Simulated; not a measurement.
**How many bands does the GW gap of CF/CF/CF (chair multilayer) need?**

How do accuracy and time trade against each other in G0W0 on CF/CF/CF (chair multilayer)?

Main program and level: unnamed code; G0W0 on PBEsol, plane waves, PAW; PAW set soft_1.

## (1) The structure

The cell holds 12 atoms: 6 C and 6 F. Its edges and angles: a = 2.577 Å, b = 2.577 Å, c = 53.100 Å, α = 90.0°, β = 90.0°, γ = 120.0°. Regions: layer 1 (CF), 4 atoms (2 C and 2 F); layer 2 (CF), 4 atoms (2 C and 2 F); layer 3 (CF), 4 atoms (2 C and 2 F). Vacuum lies along c.

The structure was relaxed with PBEsol-D3(BJ). The runs that relaxed it are not among those shown. The Coulomb interaction is cut off across the vacuum.

## (2) 102 empty bands, screening to 28 eV

Now the one-shot GW correction: screening in the RPA, then the self-energy of the levels asked for. This step takes PAW set soft_1 files.

Contents of input.yaml:

```yaml
crystal:
  lattice:
    - [2.5773547289, 0.0, 0.0]
    - [-1.2886773645, 2.2320546698, 0.0]
    - [0.0, 0.0, 53.1]
  atoms:
    - { symbol: C, position: [0.3333333333, 0.6666666667, 0.3942698938] }
    - { symbol: C, position: [0.6666666667, 0.3333333333, 0.3849806353] }
    - { symbol: F, position: [0.3333333333, 0.6666666667, 0.4199420461] }
    - { symbol: F, position: [0.6666666667, 0.3333333333, 0.3593025985] }
    - { symbol: C, position: [0.3333333333, 0.6666666667, 0.5046429822] }
    - { symbol: C, position: [0.6666666667, 0.3333333333, 0.4953570178] }
    - { symbol: F, position: [0.3333333333, 0.6666666667, 0.5303149179] }
    - { symbol: F, position: [0.6666666667, 0.3333333333, 0.4696850821] }
    - { symbol: C, position: [0.3333333333, 0.6666666667, 0.6150193647] }
    - { symbol: C, position: [0.6666666667, 0.3333333333, 0.6057301062] }
    - { symbol: F, position: [0.3333333333, 0.6666666667, 0.6406974015] }
    - { symbol: F, position: [0.6666666667, 0.3333333333, 0.5800579539] }
  periodic: [true, true, false]
kpoints:
  mp_grid: { grid: [6, 6, 1] }
hamiltonian:
  xc: pbesol
  pseudopotentials: { kind: paw, paw: { folder: soft_1 }, xc_functional: pbe }
scf:
  occupations: { method: fixed }
gw:
  n_empty_bands: 102
  ecut_chi: 28
  qp_bands: [v4, c4]
  qp_kpoints: band_edges
  screening: { model: contour_deformation }
```

The run is started by

```bash
$ dft run input.yaml --threads 8 --pin off --max-ram 17510MiB --backend cpu --events-out ev --progress --plain --runs-dir out
```

Numbers of over 12 decimals in the logs are rounded to 6 here.

Log:

```text
Engine: dft, aarch64-unknown-linux-gnu
Pseudopotentials: kind: paw
Pseudopotential: C, paw, valence charge 4, recommended cutoff 420 eV (normal), soft_1/C.paw
Pseudopotential: F, paw, valence charge 7, recommended cutoff 420 eV (normal), soft_1/F.paw
Functional definition: PBEsol
  exchange = pbesol_x
  correlation = pbesol_c
Crystal: 12 atoms, lattice volume = 305.474 Å³
Basis set: ecut = 420 eV, 6099 PW (Γ)
Bands: 45, of which v1, the nominal top of the filled ones, is band 33 counted from 1 (32 counted from 0)
Symmetry: 12 space group operations
Space group: P-3m1 (ITA 164), of the structure as read, at distance tolerance 6.7e-5 Å
k-points: 7 of 36
Non-local potential: C, projectors of the file, l = 0: 2, l = 1: 2, l = 2: 1
Non-local potential: F, projectors of the file, l = 0: 2, l = 1: 2, l = 2: 1
PAW form: soft (Blöchl's): semilocal exchange-correlation on the pseudo side does not see the compensation charge
PAW frozen core: C, regenerated for the run's functional, and the local potential with it (the file was generated under x = pbe(κ = 0.804, μ = 0.219515), c = pbe(β = 0.066725))
PAW frozen core: F, regenerated for the run's functional, and the local potential with it (the file was generated under x = pbe(κ = 0.804, μ = 0.219515), c = pbe(β = 0.066725))
PAW one-centre angular grid: C, 110 points (default); XC on 64 Gauss nodes
PAW one-centre angular grid: F, 110 points (default); XC on 64 Gauss nodes
Initial density: superposition of atomic densities (neutral atoms: chi_scale 0, normalization atom)
Initial wavefunctions: pseudopotential atomic-orbital guess
Functional: x = pbesol(κ = 0.804, μ = 0.123457), c = pbesol(β = 0.046)
SCF iter   1: F=—  HF=-6279.004869 eV  |F-HF|=—  |Δ(HF+E_count)|=         —  Δρ=7.17e-2  dr2=6.80e0  ethr=3.10e-3  ⟨swp⟩=6.6  Hψ=1670  notcnv=0  defer=62
preconditioner: auto → Resta (q_TF=auto, 2.113 Å⁻¹)  ε∞=1.8  [insulator: Δε(μ)=3.505 eV  Ē_g=19.000 eV  n_scr=34 (ndim 8)  ℏωp=17.3 eV  f_vac=0.670  ε∞_Penn≈1.8  vacuum switching on, ρ_ref=2.6e-2 e/Å³]
SCF iter   2: F=—  HF=-6277.143256 eV  |F-HF|=—  |Δ(HF+E_count)|=    1.86e0  Δρ=3.31e-2  dr2=1.22e0  ethr=3.10e-3  ⟨swp⟩=2.1  Hψ=626  notcnv=0  defer=62
SCF iter   3: F=—  HF=-6276.898647 eV  |F-HF|=—  |Δ(HF+E_count)|=   2.45e-1  Δρ=1.32e-2  dr2=3.70e-1  ethr=1.86e-3  ⟨swp⟩=3.7  Hψ=687  notcnv=0  defer=60
SCF iter   4: F=—  HF=-6276.810687 eV  |F-HF|=—  |Δ(HF+E_count)|=   8.80e-2  Δρ=1.92e-3  dr2=4.42e-3  ethr=5.61e-4  ⟨swp⟩=2.6  Hψ=597  notcnv=0  defer=64
SCF iter   5: F=—  HF=-6276.811655 eV  |F-HF|=—  |Δ(HF+E_count)|=   9.68e-4  Δρ=2.49e-4  dr2=7.02e-5  ethr=6.70e-6  ⟨swp⟩=3.6  Hψ=760  notcnv=0  defer=70
SCF iter   6: F=—  HF=-6276.811702 eV  |F-HF|=—  |Δ(HF+E_count)|=   4.67e-5  Δρ=9.48e-5  dr2=2.36e-5  ethr=1.06e-7  ⟨swp⟩=2.9  Hψ=677  notcnv=0  defer=70
SCF iter   7: F=—  HF=-6276.811704 eV  |F-HF|=—  |Δ(HF+E_count)|=   1.64e-6  Δρ=6.83e-5  dr2=1.59e-5  ethr=3.57e-8  ⟨swp⟩=3.4  Hψ=635  notcnv=0  defer=70
SCF iter   8: F=—  HF=-6276.811701 eV  |F-HF|=—  |Δ(HF+E_count)|=   2.73e-6  Δρ=2.99e-5  dr2=2.26e-6  ethr=2.41e-8  ⟨swp⟩=2.0  Hψ=365  notcnv=0  defer=70
SCF iter   9: F=-6276.811701 eV  HF=-6276.811701 eV  |F-HF|=7.27e-9  |Δ(HF+E_count)|=   2.50e-7  Δρ=4.51e-6  dr2=4.57e-8  ethr=1.52e-10  ⟨swp⟩=19.6  Hψ=2430  notcnv=0
SCF 1 converged in 9 iterations: F = -6276.811701 eV  dr2 = 4.57e-8
  greatest PAW one-centre occupation: 0.933 electrons in one spin orbital (limit 2), on the F atom at site 7 (counted from 0), in its partial waves of l = 0
NSCF: frozen V_eff on 7 k-points
G₀W₀ screening: q 1/7
[... further progress lines ...]
SCF converged after 9 iterations
Free energy (F): -6276.811701 eV
Harris-Foulkes:  -6276.811701 eV  (|F-HF|=7.27e-9)
Internal energy: -6276.811701 eV  (E = F + TS)
E sigma→0 (E₀):  -6276.811701 eV
Fermi energy:    -7.567835 eV
--- Per-component energies (eV) ---
  E_band       = -1149.090062
  E_kinetic    = 1708.162657
  E_local      = -520824.913195  (includes V_loc(G=0)·N_el)
  E_nonlocal   = 662.755417
  E_hartree    = 259356.976497
  E_xc         = -731.827119
  E_vxc        = -929.497054  (∫ρ·V_xc dr)
  E_paw        = -1762.458075  (= ΣΔE_a)
  E_vpaw       = -479.488319  (= ΣTr[D̂ρ^β])
  E_aug_tail   = 0.004150  (compensation charges beyond the density's cutoff)
  E_ewald      = 255314.106708
  E_core_change = 0.381259  (= ΣΔE_core)
  E_smearing   = -0.000000  (= −TS)
  E_closure    = -0.000000  (closes the sum)
  Σ components = -6276.811701   (vs F -6276.811701, Δ=0.00e0)
--- Band table (eV; the first three rows and the last of 7) ---
  k-point 0: bands = [... 29 lower, -7.5720, -7.5720, -7.5678, -7.5678, -4.6646, -4.4739, -4.2568, -0.1874 (-0.2013°?), ... 8 higher]
  k-point 1: bands = [... 29 lower, -9.0444, -8.1383, -8.1270, -8.1183, -3.5521, -3.3910, -3.2050, 0.0105 (0.0105°), ... 8 higher]
  k-point 2: bands = [... 29 lower, -11.0084, -8.8336, -8.8144, -8.7981, -2.5438, -2.4888, -2.4321, 0.6248, ... 8 higher]
  k-point 6: bands = [... 29 lower, -11.3275, -10.7846, -10.7253, -10.6710, 1.3715, 1.3715, 1.4158, 1.4158, ... 8 higher]
  ° read free of the cell's end (the report's vacuum.weakly_bound_levels)
  °? not known for the slab's own: over its row's bound_up_to_ev there, or no deeper under its free states than its continued_xc_part_ev in size
--- G₀W₀: contour deformation, 5 samples at zero and on the imaginary axis and 2 off it, 36 q-points, 102 empty bands' worth ---
  eigenvalues of the whole cell's RPA ε∞ on this k-mesh (on a slab, of 1 + 4πα/V) = 1.1920, 1.7326, 1.7326; static W/v taken at q = 0 is 0.631001
  gw.qp_kpoints: band_edges: 5 of 7 stored k-points solved, in 1 pass; an edge of the gap read off the rows below is read off those points alone
    valence top: of the k-points left out ik 4 came nearest to being solved in a further pass, in band 32 (counted from 1, as in the quasiparticle table): it holds the edge there only if its correction is more favourable than any solved in that band by at least 1.598 eV; those differ by 1.415 eV
    conduction bottom: of the k-points left out ik 4 came nearest to being solved in a further pass, in band 37 (counted from 1, as in the quasiparticle table): it holds the edge there only if its correction is more favourable than any solved in that band by at least 3.831 eV; those differ by 3.150 eV
  `?` marks the rows in doubt; gw_qp.tsv's column doubts and the gw_qp event give each row's grounds
    ik  band        ε_KS         Σx   Σc(E_QP)       V_xc       Z   E_QP_lin       E_QP  E_QP is
     0    30     -7.5720   -25.5974     3.2387   -21.0324  0.8474    -8.9139    -8.8983  root
     0    31     -7.5720   -25.5974     3.2387   -21.0324  0.8474    -8.9139    -8.8983  root
     0    32     -7.5678   -25.6172     3.2668   -21.0489  0.8473    -8.8841    -8.8693  root
     0    33     -7.5678   -25.6172     3.2668   -21.0489  0.8473    -8.8841    -8.8693  root
     0    34     -4.6646   -11.0503    -3.3871   -16.7136  0.8584    -2.3365    -2.3883  root
     0    35     -4.4739   -11.3165    -3.3708   -17.0617  0.8573    -2.0375    -2.0995  root
     0    36     -4.2568   -11.7465    -3.4583   -17.6290  0.8547    -1.7632    -1.8327  root
     0    37     -0.1874    -0.6892    -0.8791    -1.7438  0.9552    -0.0118    -0.0119  root
     1    30     -9.0444   -27.8252     3.9430   -21.8709  0.8372   -11.1051   -11.0557  root
     1    31     -8.1383   -26.8623     3.5948   -21.6266  0.8434    -9.8056    -9.7791  root
     1    32     -8.1270   -26.9007     3.5568   -21.6595  0.8436    -9.8400    -9.8113  root
     1    33     -8.1183   -26.9367     3.5902   -21.6908  0.8435    -9.8011    -9.7740  root
     1    34     -3.5521   -11.4701    -3.4950   -17.3838  0.8544    -1.0618    -1.1334  root
     1    35     -3.3910   -11.6272    -3.4903   -17.6248  0.8534    -0.7968    -0.8838  root
     1    36     -3.2050   -11.9363    -3.5853   -18.0704  0.8512    -0.5579    -0.6563  root
     1    37      0.0105    -9.4111    -3.6356   -15.6592  0.8530     2.7247     2.6230  root ?
     2    30    -11.0084   -29.2968     4.7893   -21.8980  0.8219   -13.7482   -13.6179  root ?
     2    31     -8.8336   -28.4838     4.0444   -22.3611  0.8383   -10.9648   -10.9120  root
     2    32     -8.8144   -28.5397     4.0086   -22.4109  0.8385   -10.9911   -10.9346  root
     2    33     -8.7981   -28.5917     4.0438   -22.4586  0.8385   -10.9409   -10.8875  root
     2    34     -2.5438   -10.3585    -3.6773   -16.5450  0.8522     0.0503    -0.0345  root
     2    35     -2.4888   -10.3783    -3.6574   -16.5882  0.8520     0.1578     0.0636  root
     2    36     -2.4321   -10.4139    -3.7021   -16.6523  0.8514     0.1958     0.1041  root
     2    37      0.6248   -11.3591    -4.1940   -18.2277  0.8411     3.4233     3.2994  root ?
     3    30    -11.2662   -32.5282     5.3295   -24.0081  0.8161   -14.5800   -14.4568  root ?
     3    31     -9.0865   -28.9748     4.2003   -22.5580  0.8365   -11.3674   -11.3030  root
     3    32     -9.0640   -29.0358     4.1647   -22.6140  0.8367   -11.3898   -11.3211  root
     3    33     -9.0447   -29.0927     4.1996   -22.6676  0.8367   -11.3349   -11.2701  root
     3    34     -2.2454    -8.8775    -3.7663   -15.1018  0.8535     0.2914     0.2126  root
     3    35     -2.2254    -8.8846    -3.7361   -15.1140  0.8536     0.3532     0.2680  root
     3    36     -2.2075    -8.8978    -3.7671   -15.1326  0.8533     0.3412     0.2602  root
     3    37      1.1960   -10.9724    -4.3997   -18.1728  0.8379     4.1690     3.9967  root ?
     6    30    -11.3275   -30.6561     5.0318   -22.8504  0.8205   -14.2799   -14.1012  root ?
     6    31    -10.7846   -29.4548     4.8129   -21.9580  0.8233   -13.6195   -13.4685  root ?
     6    32    -10.7253   -29.6072     4.7845   -22.1064  0.8237   -13.6015   -13.4415  root ?
     6    33    -10.6710   -29.7513     4.8135   -22.2490  0.8241   -13.5058   -13.3598  root ?
     6    34      1.3715   -11.7961    -4.6311   -19.6962  0.8290     4.7361     4.6404  root
     6    35      1.3715   -11.7961    -4.6311   -19.6962  0.8290     4.7361     4.6404  root
     6    36      1.4158   -11.9089    -4.5997   -19.8340  0.8286     4.8343     4.7412  root
     6    37      1.4158   -11.9089    -4.5997   -19.8340  0.8286     4.8343     4.7412  root
```

Elapsed: 21 s, on 8 threads of Arm Neoverse V1, shared host; peak memory 1.1 GiB.

Numbers from this step:

* bands summed: 135
* plane waves in the screening matrix: 45
* q-points in the mesh: 36
* G0W0 gap on the mesh: 6.481 eV
* k of the valence top: 0, 0, 0
* k of the conduction bottom: 0, 0, 0
* starting gap on the mesh: 2.903 eV
* Z at the valence top: 0.8473
* Z at the conduction bottom: 0.8584
* least direct G0W0 gap on the computed points: 6.481 eV

The gap on the mesh goes from 2.90 eV to 6.48 eV, a correction of +3.58 eV. Between the two edge states, bare exchange in place of the xc potential would open the gap by 10.23 eV, and correlation takes back 6.65 eV.

## (3) 245 empty bands, screening to 50 eV

Bands and screening cutoff are moved together, since each hides the error of the other.

input.yaml: that of step 2 with these lines changed.

```diff
@@ -26,5 +26,6 @@
   occupations: { method: fixed }
+  convergence: { dr2_threshold: 1.0e-10 }
 gw:
-  n_empty_bands: 102
-  ecut_chi: 28
+  n_empty_bands: 245
+  ecut_chi: 50.0
   qp_bands: [v4, c4]
```

Log:

```text
[...]
Crystal: 12 atoms, lattice volume = 305.474 Å³
Basis set: ecut = 420 eV, 6099 PW (Γ)
Bands: 45, of which v1, the nominal top of the filled ones, is band 33 counted from 1 (32 counted from 0)
Symmetry: 12 space group operations
[...]
k-points: 7 of 36
[...]
SCF iter   1: F=—  HF=-6279.004869 eV  |F-HF|=—  |Δ(HF+E_count)|=         —  Δρ=7.17e-2  dr2=6.80e0  ethr=3.10e-3  ⟨swp⟩=6.6  Hψ=1670  notcnv=0  defer=62
[...]
SCF iter  12: F=-6276.811701 eV  HF=-6276.811701 eV  |F-HF|=2.62e-10  |Δ(HF+E_count)|=  1.24e-10  Δρ=1.11e-7  dr2=1.88e-11  ethr=1.00e-12  ⟨swp⟩=20.7  Hψ=2028  notcnv=0
SCF 1 converged in 12 iterations: F = -6276.811701 eV  dr2 = 1.88e-11
[...]
NSCF: frozen V_eff on 7 k-points
G₀W₀ screening: q 1/7
[... further progress lines ...]
SCF converged after 12 iterations
Free energy (F): -6276.811701 eV
[...]
Internal energy: -6276.811701 eV  (E = F + TS)
E sigma→0 (E₀):  -6276.811701 eV
Fermi energy:    -7.567612 eV
[...]
--- Band table (eV; the first three rows and the last of 7) ---
  k-point 0: bands = [... 29 lower, -7.5718, -7.5718, -7.5676, -7.5676, -4.6643, -4.4737, -4.2565, -0.1874 (-0.2014°?), ... 8 higher]
  k-point 1: bands = [... 29 lower, -9.0441, -8.1380, -8.1269, -8.1181, -3.5518, -3.3909, -3.2048, 0.0107 (0.0107°), ... 8 higher]
  k-point 2: bands = [... 29 lower, -11.0082, -8.8334, -8.8142, -8.7979, -2.5435, -2.4886, -2.4319, 0.6251, ... 8 higher]
  k-point 6: bands = [... 29 lower, -11.3272, -10.7844, -10.7252, -10.6708, 1.3717, 1.3717, 1.4159, 1.4159, ... 8 higher]
  ° read free of the cell's end (the report's vacuum.weakly_bound_levels)
[...]
bands read: the sum over 278 bands ends inside a degenerate multiplet in 1 slot, whose members it reads at an even weight; the widest, k=0: bands 278 to 279 (counted from 1) at 1/2 each
[...]
0    30     -7.5718   -25.5973     3.3799   -21.0323  0.8335    -8.7690    -8.7569  root
     0    31     -7.5718   -25.5973     3.3799   -21.0323  0.8335    -8.7690    -8.7569  root
     0    32     -7.5676   -25.6173     3.4100   -21.0490  0.8334    -8.7373    -8.7259  root
     0    33     -7.5676   -25.6173     3.4100   -21.0490  0.8334    -8.7373    -8.7259  root
     0    34     -4.6643   -11.0502    -3.6203   -16.7136  0.8519    -2.5822    -2.6213  root
     0    35     -4.4737   -11.3165    -3.5996   -17.0617  0.8503    -2.2809    -2.3281  root
     0    36     -4.2565   -11.7466    -3.6827   -17.6290  0.8471    -2.0041    -2.0568  root
     0    37     -0.1874    -0.6892    -0.8914    -1.7439  0.9560    -0.0241    -0.0242  root
[...]
3    30    -11.2660   -32.5282     6.0119   -24.0081  0.7986   -13.8892   -13.7741  root ?
[...]
6    30    -11.3272   -30.6561     5.4845   -22.8505  0.8041   -13.7345   -13.6484  root
     6    31    -10.7844   -29.4548     5.2264   -21.9580  0.8082   -13.1353   -13.0547  root
     6    32    -10.7252   -29.6072     5.1985   -22.1064  0.8084   -13.1114   -13.0275  root
     6    33    -10.6708   -29.7513     5.2411   -22.2490  0.8086   -13.0101   -12.9319  root
     6    34      1.3717   -11.7961    -5.1285   -19.6962  0.8184     4.3178     4.1432  root ?
     6    35      1.3717   -11.7961    -5.1285   -19.6962  0.8184     4.3178     4.1432  root ?
     6    36      1.4159   -11.9089    -5.1246   -19.8340  0.8174     4.4158     4.2163  root ?
     6    37      1.4159   -11.9089    -5.1246   -19.8340  0.8174     4.4158     4.2163  root ?
```

The job ended after 44 s (8 threads; peak memory 2.3 GiB; 5.3 min of CPU time).

Numbers from this step:

- bands summed: 278
- plane waves in the screening matrix: 295
- q-points in the mesh: 36
- G0W0 gap on the mesh: 6.105 eV
- k of the valence top: 0, 0, 0
- k of the conduction bottom: 0, 0, 0
- starting gap on the mesh: 2.903 eV
- Z at the valence top: 0.8334
- Z at the conduction bottom: 0.8519
- least direct G0W0 gap on the computed points: 6.105 eV

Against the run with 6×6×1 mesh, 102 empty bands, screening to 28 eV, PAW set soft_1 files, the gap moves by −0.38 eV.

## (4) Side by side

Times are wall times on 8 threads of Arm Neoverse V1, shared host, good to a factor of about two.

```csv
mesh,files,frequency,bands summed,cutoff (eV),start (eV),G0W0 (eV),time,host memory (GiB)
6×6×1,PAW set soft_1,contour deformation,135,28,2.903,6.481,21 s,1.1
6×6×1,PAW set soft_1,contour deformation,278,50,2.903,6.105,44 s,2.3
```

The parts of the quasiparticle energy at the two band edges (eV; QP = start + Σx + Σc − Vxc):

```csv
run,edge,start,Σx,Σc,Vxc,Z,QP
135 bands,valence top,-7.57,-25.62,3.27,-21.05,0.85,-8.87
135 bands,conduction bottom,-4.66,-11.05,-3.39,-16.71,0.86,-2.39
278 bands,valence top,-7.57,-25.62,3.41,-21.05,0.83,-8.73
278 bands,conduction bottom,-4.66,-11.05,-3.62,-16.71,0.85,-2.62
```

## (5) Summary of results

```json
{
 "135 bands, 28 eV": "6.481 eV",
 "278 bands, 50 eV": "6.105 eV",
 "estimated limit in bands and cutoff": "5.75 eV",
 "mesh and start": "6×6×1, PBEsol"
}
```

A line in one over the bands through the two rungs gives 5.75 eV, −0.36 eV from the top rung; with two points alone it is an unchecked estimate. The rungs stand 0.73 eV (135 bands) and 0.36 eV (278 bands) from it. From 135 to 278 bands the gap moves by −0.38 eV while the time grows 2.1-fold. Σc changes by +0.14 eV at the valence top and −0.23 eV at the conduction bottom, so both edges matter. The mesh in the plane is coarse for a sheet; gap and any exciton binding can still move on denser ones.

[Paths, hosts, dates, memory and timing lines, banners, echoed tables and standing remarks are left out of the program output.]

[Logs are printed without paths, hosts, clocks, repeated set-up lines and the standing remarks that a program may print on its own settings, such as how far it seeks lower states.]

[Runs of the session that timed out or met a known fault of the program may be left out.]

[Cells called generated may have been cut or substituted from an entry of the Crystallography Open Database or the Materials Project.]

[Hosts, paths, dates, database ids (printed as entryN), source tags and the programs' standing remarks are cut or masked in the printed files.]
